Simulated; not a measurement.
## Magnetoresistance across the layers: Cu(110) / 2 Ni(110) / 1 Cu(110) / 2 Ni(110) / Cu(110)

How do magnetoresistance and coupling change with the spacer in Cu(110) / 2 Ni(110) / 1 Cu(110) / 2 Ni(110) / Cu(110)?

Program: an electronic-structure code. Level of theory: plane-wave DFT, PBE, PAW files, collinear spin; ballistic transport by layer matching (Landauer), zero bias; PAW set soft_1. Results are calculated unless marked as measured.

This is a report of a sequence of runs, with most program output left out.

In doubt: warnings of the run leave room for a lower electronic state (step 3), so energies may not be the lowest and differences between runs may mislead.

### 1. Starting point

The cell holds 18 atoms: 14 Cu and 4 Ni. Cell: a = 2.556 Å, b = 3.615 Å, c = 22.629 Å, α = 90.0°, β = 90.0°, γ = 90.0°. It derives from Cu and Ni. Regions: lead, 13 atoms (13 Cu); films, 5 atoms (4 Ni and 1 Cu). The structure is stacked along c, and the current runs across the ab planes.

### 2. Parallel, 1-layer spacer

Two magnetic films with parallel starting moments sit in the lead. A narrow smearing and a dense mesh are used since the coupling energy is a small difference of large numbers. Energies from -0.27 to 0.27 eV in steps of 0.036 eV cover the slope of the Fermi function at 300 K, so the program can form a conductance.

h

Input file input.yaml:

```yaml
crystal:
  lattice:
    - [2.5561627297, 0.0, 0.0]
    - [0.0, 3.61496, 0.0]
    - [0.0, 0.0, 22.6291828491]
  atoms:
    - { symbol: Cu, position: [0.0, 0.0, 0.0282396712] }
    - { symbol: Cu, position: [0.5, 0.5, 0.0847190135] }
    - { symbol: Cu, position: [0.0, 0.0, 0.1411983558] }
    - { symbol: Cu, position: [0.5, 0.5, 0.1976776982] }
    - { symbol: Cu, position: [0.0, 0.0, 0.2541570405] }
    - { symbol: Cu, position: [0.5, 0.5, 0.3106363828] }
    - { symbol: Ni, position: [0.0, 0.0, 0.3650372049], spin: 1.0 }
    - { symbol: Ni, position: [0.5, 0.5, 0.4173595067], spin: 1.0 }
    - { symbol: Cu, position: [0.0, 0.0, 0.4717603288] }
    - { symbol: Ni, position: [0.5, 0.5, 0.5261611509], spin: 1.0 }
    - { symbol: Ni, position: [0.0, 0.0, 0.5784834528], spin: 1.0 }
    - { symbol: Cu, position: [0.5, 0.5, 0.6328842748] }
    - { symbol: Cu, position: [0.0, 0.0, 0.6893636172] }
    - { symbol: Cu, position: [0.5, 0.5, 0.7458429595] }
    - { symbol: Cu, position: [0.0, 0.0, 0.8023223018] }
    - { symbol: Cu, position: [0.5, 0.5, 0.8588016442] }
    - { symbol: Cu, position: [0.0, 0.0, 0.9152809865] }
    - { symbol: Cu, position: [0.5, 0.5, 0.9717603288] }
magnetization:
  spin_polarized: true
kpoints:
  mp_grid: { grid: [16, 12, 2] }
hamiltonian:
  xc: pbe
  pseudopotentials: { kind: paw, paw: { folder: soft_1 } }
scf:
  occupations: { method: fermi_dirac, width: 0.05 }
output:
  transmission:
    leads: [[0, 1]]
    kmesh: [18, 14]
    e_range: [-0.27, 0.27]
    de: 0.036
  write_potential: true
  write_density: true
  volumetric_format: npy
```

Started as:

```sh
$ dft run input.yaml --threads 8 --pin off --max-ram 15360MiB --backend cpu --events-out ev --progress --plain --runs-dir out
```

It took 7.5 min on 8 threads of Intel Xeon at 2.70GHz, shared host; peak memory 7.2 GiB; 50 min of CPU time.

Numbers from this step:

```
free energy                                                                : -116111.2393 eV
energy at zero smearing                                                    : -116111.1872 eV
Fermi energy                                                               : 16.59 eV
magnetization                                                              : 1.470 μB
absolute magnetization                                                     : 1.782 μB
cell area                                                                  : 9.240 Å²
step of the lead's potential                                               : 1.6 meV
ballistic conductance of the lead                                          : 1.14e15 S/m²
estimated errors of the lead's conductance                                 : 0, 7.5, 0 % (band edges, k-mesh, distance from neutral)
lead conductance per cell                                                  : 1.363 G₀
conductance of the junction                                                : 7.24e14 S/m²
junction conductance per cell                                              : 0.8636 G₀
estimated errors of the junction's conductance                             : 0.3, 0.5, 7.9, 0.6, 0.8 % (energy step, band edges, k-mesh, leads' steps, distance from neutral)
area resistance that the stack adds (contact term taken off, spin by spin) : 0.4181 fΩ m²
```

Per spin. The transmission, zone mean by energy, zero at the Fermi level:

```csv
energy (eV),T up,T down
-0.270,0.894,0.598
-0.234,0.928,0.633
-0.198,0.921,0.633
-0.162,0.974,0.679
-0.126,0.998,0.670
-0.090,1.01,0.659
-0.054,1.01,0.632
-0.018,1.03,0.640
0.018,1.03,0.721
0.054,1.05,0.779
0.090,1.07,0.832
0.126,1.08,0.864
0.162,1.09,0.894
0.198,1.12,0.893
0.234,1.13,0.923
0.270,1.13,0.944
```

Per spin. Open channels, zone mean, lead up = lead down against energy, zero at the Fermi level:

| energy (eV) | open channels, zone mean, lead up = lead down |
| --- | --- |
| -0.270 | 1.37 |
| -0.234 | 1.37 |
| -0.198 | 1.34 |
| -0.162 | 1.35 |
| -0.126 | 1.35 |
| -0.090 | 1.35 |
| -0.054 | 1.34 |
| -0.018 | 1.37 |
| 0.018 | 1.37 |
| 0.054 | 1.35 |
| 0.090 | 1.37 |
| 0.126 | 1.37 |
| 0.162 | 1.38 |
| 0.198 | 1.41 |
| 0.234 | 1.41 |
| 0.270 | 1.41 |

Transmission over k1 and k2. At -0.0180 eV from the Fermi level (the log's summary may quote the solved energy on the other side of it), spin up.

Ten even steps from '0' (0.00) to '9' (2.00):
```
965689970007998656
244545777777754544
045444568886544454
004445447874454440
004454444444445440
005544444444444550
005544444444444550
005544444444444550
004454444444445440
004445447874454440
045444568886544454
244545777777754544
965689970007998656
999999930003999999
```
Columns: k1 (b1) from -0.5 to 0.444; rows upwards: k2 (b2) from -0.5 to 0.429.

Open channels over k1 and k2. At -0.0180 eV from the Fermi level (the log's summary may quote the solved energy on the other side of it), spin up.

Values, 14 rows by 16 columns, each cell a mean:
```
2.00 2.00 2.00 2.00 2.00 2.00 2.00 0.22 0.00 0.44 2.00 2.00 2.00 2.00 2.00 2.00
1.89 1.00 1.00 1.44 2.00 2.00 2.00 2.00 2.00 2.00 2.00 2.00 2.00 1.33 1.00 1.00
1.89 1.00 1.00 1.00 1.00 1.67 2.00 2.00 2.00 2.00 2.00 1.56 1.00 1.00 1.00 1.00
1.89 1.00 1.00 1.00 1.00 1.00 1.78 2.00 2.00 2.00 1.67 1.00 1.00 1.00 1.00 1.00
1.89 1.00 1.00 1.00 1.00 1.00 1.00 1.00 1.00 1.00 1.00 1.00 1.00 1.00 1.00 1.00
1.89 1.00 1.00 1.00 1.00 1.00 1.00 1.00 1.00 1.00 1.00 1.00 1.00 1.00 1.00 1.00
1.89 1.00 1.00 1.00 1.00 1.00 1.00 1.00 1.00 1.00 1.00 1.00 1.00 1.00 1.00 1.00
1.89 1.00 1.00 1.00 1.00 1.00 1.00 1.00 1.00 1.00 1.00 1.00 1.00 1.00 1.00 1.00
1.89 1.00 1.00 1.00 1.00 1.00 1.00 1.00 1.00 1.00 1.00 1.00 1.00 1.00 1.00 1.00
1.89 1.00 1.00 1.00 1.00 1.00 1.78 2.00 2.00 2.00 1.67 1.00 1.00 1.00 1.00 1.00
1.89 1.00 1.00 1.00 1.00 1.67 2.00 2.00 2.00 2.00 2.00 1.56 1.00 1.00 1.00 1.00
1.89 1.00 1.00 1.44 2.00 2.00 2.00 2.00 2.00 2.00 2.00 2.00 2.00 1.33 1.00 1.00
2.00 2.00 2.00 2.00 2.00 2.00 2.00 0.22 0.00 0.44 2.00 2.00 2.00 2.00 2.00 2.00
2.00 2.00 2.00 2.00 2.00 2.00 2.00 0.22 0.00 0.44 2.00 2.00 2.00 2.00 2.00 2.00
```
Columns: k1 (b1) from -0.5 to 0.444; rows upwards: k2 (b2) from -0.5 to 0.429.

The lead's potential steps by 1.6 meV from period to period, small in itself. The program estimates the junction's conductance to 7.9 % from the k-mesh, 0.8 % from the leads' distance from neutral and 0.6 % from their steps.

By hand: 1/G − 1/G_lead = 1/0.7241 − 1/1.143 = 0.506 fΩ m² with G in 10¹⁵ S/m²; the program, which takes the two spins apart, gives 0.418.

### 3. Antiparallel, 1-layer spacer, alignment antiparallel

The second film's moments are reversed.

o

Edit input.yaml of step 2 so:

```diff
@@ -15,4 +15,4 @@
     - { symbol: Cu, position: [0.0, 0.0, 0.4717603288] }
-    - { symbol: Ni, position: [0.5, 0.5, 0.5261611509], spin: 1.0 }
-    - { symbol: Ni, position: [0.0, 0.0, 0.5784834528], spin: 1.0 }
+    - { symbol: Ni, position: [0.5, 0.5, 0.5261611509], spin: -1.0 }
+    - { symbol: Ni, position: [0.0, 0.0, 0.5784834528], spin: -1.0 }
     - { symbol: Cu, position: [0.5, 0.5, 0.6328842748] }
@@ -42 +42,2 @@
   volumetric_format: npy
+  elf: true
```

Run time: 16 min. Hardware: 8 threads; peak memory 7.5 GiB.

This step gave:

```
free energy                                                                : -116111.2137 eV
energy at zero smearing                                                    : -116111.1560 eV
Fermi energy                                                               : 16.58 eV
absolute magnetization                                                     : 1.399 μB
step of the lead's potential                                               : 1.5 meV
conductance of the junction                                                : 6.99e14 S/m²
junction conductance per cell                                              : 0.8335 G₀
estimated errors of the junction's conductance                             : 0.2, 0, 8.7, 0.6, 0.4 % (energy step, band edges, k-mesh, leads' steps, distance from neutral)
area resistance that the stack adds (contact term taken off, spin by spin) : 0.5562 fΩ m²
```

Per spin. Transmission, zone mean against energy, zero at the Fermi level:

```
energy (eV)   T up  T down
     -0.270  0.602   0.602
     -0.234  0.619   0.619
     -0.198  0.660   0.658
     -0.162  0.712   0.712
     -0.126  0.739   0.738
     -0.090  0.759   0.759
     -0.054  0.822   0.822
     -0.018  0.829   0.829
      0.018  0.837   0.836
      0.054  0.853   0.853
      0.090  0.873   0.873
      0.126  0.898   0.898
      0.162  0.922   0.922
      0.198  0.934   0.933
      0.234  0.977   0.977
      0.270  0.992   0.992
```

Transmission over k1 and k2. At -0.0180 eV from the Fermi level (the log's summary may quote the solved energy on the other side of it), spin up.

Ten even steps from '0' (0.00) to '9' (1.97):
```
744568960006986544
433345733533754333
110443545754534401
001424445854442410
002344443334444320
004544433333444540
005444333333344450
004544433333444540
002344443334444320
001424445854442410
110443545754534401
433345733533754333
744568960006986544
867999820002899976
```
Columns: k1 (b1) from -0.5 to 0.444; rows upwards: k2 (b2) from -0.5 to 0.429.

Transmission over k1 and k2. At -0.0180 eV from the Fermi level (the log's summary may quote the solved energy on the other side of it), spin down.

Ten even steps from '0' (0.00) to '9' (1.97):
```
744568960006986544
433345733533754333
110443545754534401
001424445854442410
002344443334444320
004544433333444540
005444333333344450
004544433333444540
002344443334444320
001424445854442410
110443545754534401
433345733533754333
744568960006986544
867999820002899976
```
Columns: k1 (b1) from -0.5 to 0.444; rows upwards: k2 (b2) from -0.5 to 0.429.

Spin density in the ca plane at fractional y = 0.000, with atoms of Cu and Ni within 0.2 Å of it.

Ten even steps from '0' (-1.0 e/Å³) to '9' (0.9 e/Å³), each cell a mean:
```
55555555555555555555557855555555555424555555
55555555555555555555555555555555555545555555
55555555555555555555555555555555555555555555
55555555555555555555555555555555555555555555
55555555555555555555555555555555555555555555
55555555555555555555555555555555555555555555
55555555555555555555556755555555555434555555
55555555555555555555558965555555555303555555
```
Columns run along c (16.0 Å, from fractional 0.00 to 0.71 of the cell), rows up along a (2.6 Å). Atoms in or near the plane, at fractional coordinates: Cu at (0.03, 0.00), Cu at (0.14, 0.00), Cu at (0.25, 0.00), Ni at (0.37, 0.00), Cu at (0.47, 0.00), Ni at (0.58, 0.00), Cu at (0.69, 0.00).

Valence density in the ca plane at fractional y = 0.000, with atoms of Cu and Ni within 0.2 Å of it. It is the smooth field of the valence electrons, not physical close to the nuclei.

Values in e/Å³, 5 rows by 16 columns, each cell a mean:
```
14  3  2 15  0 11  6  1 14  1 12  5  2 13  0 13
 1  0  0  1  0  1  0  0  1  0  1  0  0  1  0  1
 0  0  0  0  0  0  0  0  0  0  0  0  0  0  0  0
 3  1  1  3  0  2  1  0  3  0  2  1  1  3  0  2
27  4  3 29  0 22 10  2 26  1 23  8  3 24  0 25
```
Columns run along c (16.0 Å, from fractional 0.00 to 0.71 of the cell), rows up along a (2.6 Å). Atoms in or near the plane, at fractional coordinates: Cu at (0.03, 0.00), Cu at (0.14, 0.00), Cu at (0.25, 0.00), Ni at (0.37, 0.00), Cu at (0.47, 0.00), Ni at (0.58, 0.00), Cu at (0.69, 0.00).

ELF in the ca plane at fractional y = 0.000, with atoms of Cu and Ni within 0.2 Å of it. It is the smooth field of the valence electrons, not physical close to the nuclei.

Ten even steps from '0' (0.15) to '9' (0.96), each cell a mean:
```
03300000230000024000017830000320000585000014
00000000000000000000002200000000000121000000
00000100000010000001000000100000010000000000
00001110000111000001110001110000111000111000
00000100000010000001000000100000010000011000
00000100000000000000000100000000000010000000
01100000110000012000015620000110000364000002
05500000460000047100029940000640001697100027
```
Columns run along c (16.0 Å, from fractional 0.00 to 0.71 of the cell), rows up along a (2.6 Å). Atoms in or near the plane, at fractional coordinates: Cu at (0.03, 0.00), Cu at (0.14, 0.00), Cu at (0.25, 0.00), Ni at (0.37, 0.00), Cu at (0.47, 0.00), Ni at (0.58, 0.00), Cu at (0.69, 0.00).

The conductance of the junction is 7.0e14 S/m², 3.5 % under the 7.2e14 S/m² of the last finished run, within the error estimates, leads' steps apart, of 7.9 and 8.7 %.

### 4. Magnetoresistance, 1-layer spacer

This step: plane-wave DFT, PBE, PAW files, collinear spin; ballistic transport by layer matching (Landauer), zero bias; (parallel - antiparallel) / antiparallel conductance; PAW set soft_1.

This step gave:

* parallel: 7.24e14
* antiparallel: 6.99e14
* magnetoresistance: 3.613 %

Parallel films pass 0.724 and antiparallel ones 0.699×10¹⁵ S/m², a magnetoresistance of 3.6 %.

### 5. Coupling energy, 1-layer spacer

This step: plane-wave DFT, PBE, PAW files, collinear spin; ballistic transport by layer matching (Landauer), zero bias; (E parallel - E antiparallel) / 2A, printed in mJ/m^2; PAW set soft_1.

Numbers from this step:

- E parallel less E antiparallel: -0.03117 eV
- coupling of the two films: -27.02 mJ/m²

The parallel state lies lower, by 31 meV per cell.

### 6. Parallel, 2-layer spacer, spacer layers 2

The spacer grows to 2 layers, parallel moments first.

i

This step: plane-wave DFT, PBE, PAW files, collinear spin; ballistic transport by layer matching (Landauer), zero bias; PAW set soft_1.

System of this step: Cu(110) / 2 Ni(110) / 2 Cu(110) / 2 Ni(110) / Cu(110). The cell holds 18 atoms: 14 Cu and 4 Ni. Cell: a = 2.556 Å, b = 3.615 Å, c = 22.629 Å, α = 90.0°, β = 90.0°, γ = 90.0°. It derives from Cu and Ni. Regions: lead, 12 atoms (12 Cu); films, 6 atoms (4 Ni and 2 Cu). The structure is stacked along c, and the current runs across the ab planes.

Edit input.yaml of step 3 so:

```diff
@@ -15,5 +15,5 @@
     - { symbol: Cu, position: [0.0, 0.0, 0.4717603288] }
-    - { symbol: Ni, position: [0.5, 0.5, 0.5261611509], spin: -1.0 }
-    - { symbol: Ni, position: [0.0, 0.0, 0.5784834528], spin: -1.0 }
-    - { symbol: Cu, position: [0.5, 0.5, 0.6328842748] }
+    - { symbol: Cu, position: [0.5, 0.5, 0.5282396712] }
+    - { symbol: Ni, position: [0.0, 0.0, 0.5826404933], spin: 1.0 }
+    - { symbol: Ni, position: [0.5, 0.5, 0.6349627951], spin: 1.0 }
     - { symbol: Cu, position: [0.0, 0.0, 0.6893636172] }
@@ -42,2 +42 @@
   volumetric_format: npy
-  elf: true
```

Run time: 7.9 min. Hardware: 8 threads; peak memory 7.2 GiB; 52 min of CPU time.

This step gave:

| Quantity | Value |
| --- | --- |
| free energy | -116111.2598 eV |
| energy at zero smearing | -116111.2088 eV |
| Fermi energy | 16.57 eV |
| magnetization | 0.9314 μB |
| absolute magnetization | 1.144 μB |
| step of the lead's potential | 10.2 meV |
| lead conductance per cell | 1.364 G₀ |
| conductance of the junction | 7.01e14 S/m² |
| junction conductance per cell | 0.8355 G₀ |
| estimated errors of the junction's conductance | 0.1, 0, 8.2, 97, 0.3 % (energy step, band edges, k-mesh, leads' steps, distance from neutral) |
| area resistance that the stack adds (contact term taken off, spin by spin) | 0.5237 fΩ m² |

Per spin. The transmission, zone mean by energy, zero at the Fermi level:

```csv
energy (eV),T up,T down
-0.270,0.738,0.796
-0.234,0.767,0.816
-0.198,0.810,0.777
-0.162,0.837,0.758
-0.126,0.856,0.748
-0.090,0.866,0.711
-0.054,0.907,0.749
-0.018,0.932,0.743
0.018,0.943,0.723
0.054,0.952,0.752
0.090,0.965,0.798
0.126,0.979,0.824
0.162,0.993,0.831
0.198,1.02,0.868
0.234,1.02,0.885
0.270,1.02,0.893
```

The conductance of the junction is 7.0e14 S/m², 0.24 % over the 7.0e14 S/m² of the last finished run, within the error estimates, leads' steps apart, of 8.7 and 8.2 %. The estimate from the leads' steps, 97 %, is larger still.

### 7. Antiparallel, 2-layer spacer, spacer layers 2, alignment antiparallel

s

Edit input.yaml of step 6 so:

```diff
@@ -16,4 +16,4 @@
     - { symbol: Cu, position: [0.5, 0.5, 0.5282396712] }
-    - { symbol: Ni, position: [0.0, 0.0, 0.5826404933], spin: 1.0 }
-    - { symbol: Ni, position: [0.5, 0.5, 0.6349627951], spin: 1.0 }
+    - { symbol: Ni, position: [0.0, 0.0, 0.5826404933], spin: -1.0 }
+    - { symbol: Ni, position: [0.5, 0.5, 0.6349627951], spin: -1.0 }
     - { symbol: Cu, position: [0.0, 0.0, 0.6893636172] }
```

Elapsed: 12 min, on 8 threads; peak memory 7.4 GiB.

Numbers from this step:

- free energy: -116111.2620 eV
- energy at zero smearing: -116111.2120 eV
- absolute magnetization: 1.269 μB
- step of the lead's potential: 10.4 meV
- conductance of the junction: 6.52e14 S/m²
- junction conductance per cell: 0.7782 G₀
- estimated errors of the junction's conductance: 0.2, 0, 8.9, 4.4, 0.4 % (energy step, band edges, k-mesh, leads' steps, distance from neutral)
- area resistance that the stack adds (contact term taken off, spin by spin): 0.6584 fΩ m²

Per spin. The transmission, zone mean, T up = T down by energy, zero at the Fermi level:

| energy (eV) | transmission, zone mean, T up = T down |
| --- | --- |
| -0.270 | 0.703 |
| -0.234 | 0.761 |
| -0.198 | 0.791 |
| -0.162 | 0.819 |
| -0.126 | 0.771 |
| -0.090 | 0.764 |
| -0.054 | 0.778 |
| -0.018 | 0.766 |
| 0.018 | 0.771 |
| 0.054 | 0.808 |
| 0.090 | 0.836 |
| 0.126 | 0.865 |
| 0.162 | 0.887 |
| 0.198 | 0.904 |
| 0.234 | 0.926 |
| 0.270 | 0.937 |

The conductance of the junction is 6.5e14 S/m², 6.9 % under the 7.0e14 S/m² of the last finished run, within the error estimates, leads' steps apart, of 8.2 and 8.9 %.

### 8. Magnetoresistance, 2-layer spacer

This step: plane-wave DFT, PBE, PAW files, collinear spin; ballistic transport by layer matching (Landauer), zero bias; (parallel - antiparallel) / antiparallel conductance; PAW set soft_1.

Numbers from this step:

- parallel: 7.01e14
- antiparallel: 6.52e14
- magnetoresistance: 7.369 %

Parallel films pass 0.701 and antiparallel ones 0.652×10¹⁵ S/m², a magnetoresistance of 7.4 %: one spin passes both films easily only when they are parallel.

### 9. Coupling energy, 2-layer spacer

This step: plane-wave DFT, PBE, PAW files, collinear spin; ballistic transport by layer matching (Landauer), zero bias; (E parallel - E antiparallel) / 2A, printed in mJ/m^2; PAW set soft_1.

Numbers from this step:

```
E parallel less E antiparallel : 0.003225 eV
coupling of the two films      : 2.796 mJ/m²
```

The antiparallel state lies lower, by 3.2 meV per cell.

(Part 1 of 2 ends here.)

[Logs are printed without paths, hosts, clocks, repeated set-up lines and the standing remarks that a program may print on its own settings, such as how far it seeks lower states.]

[Hosts, paths, dates, database ids (printed as entryN), source tags and the programs' standing remarks are cut or masked in the printed files.]
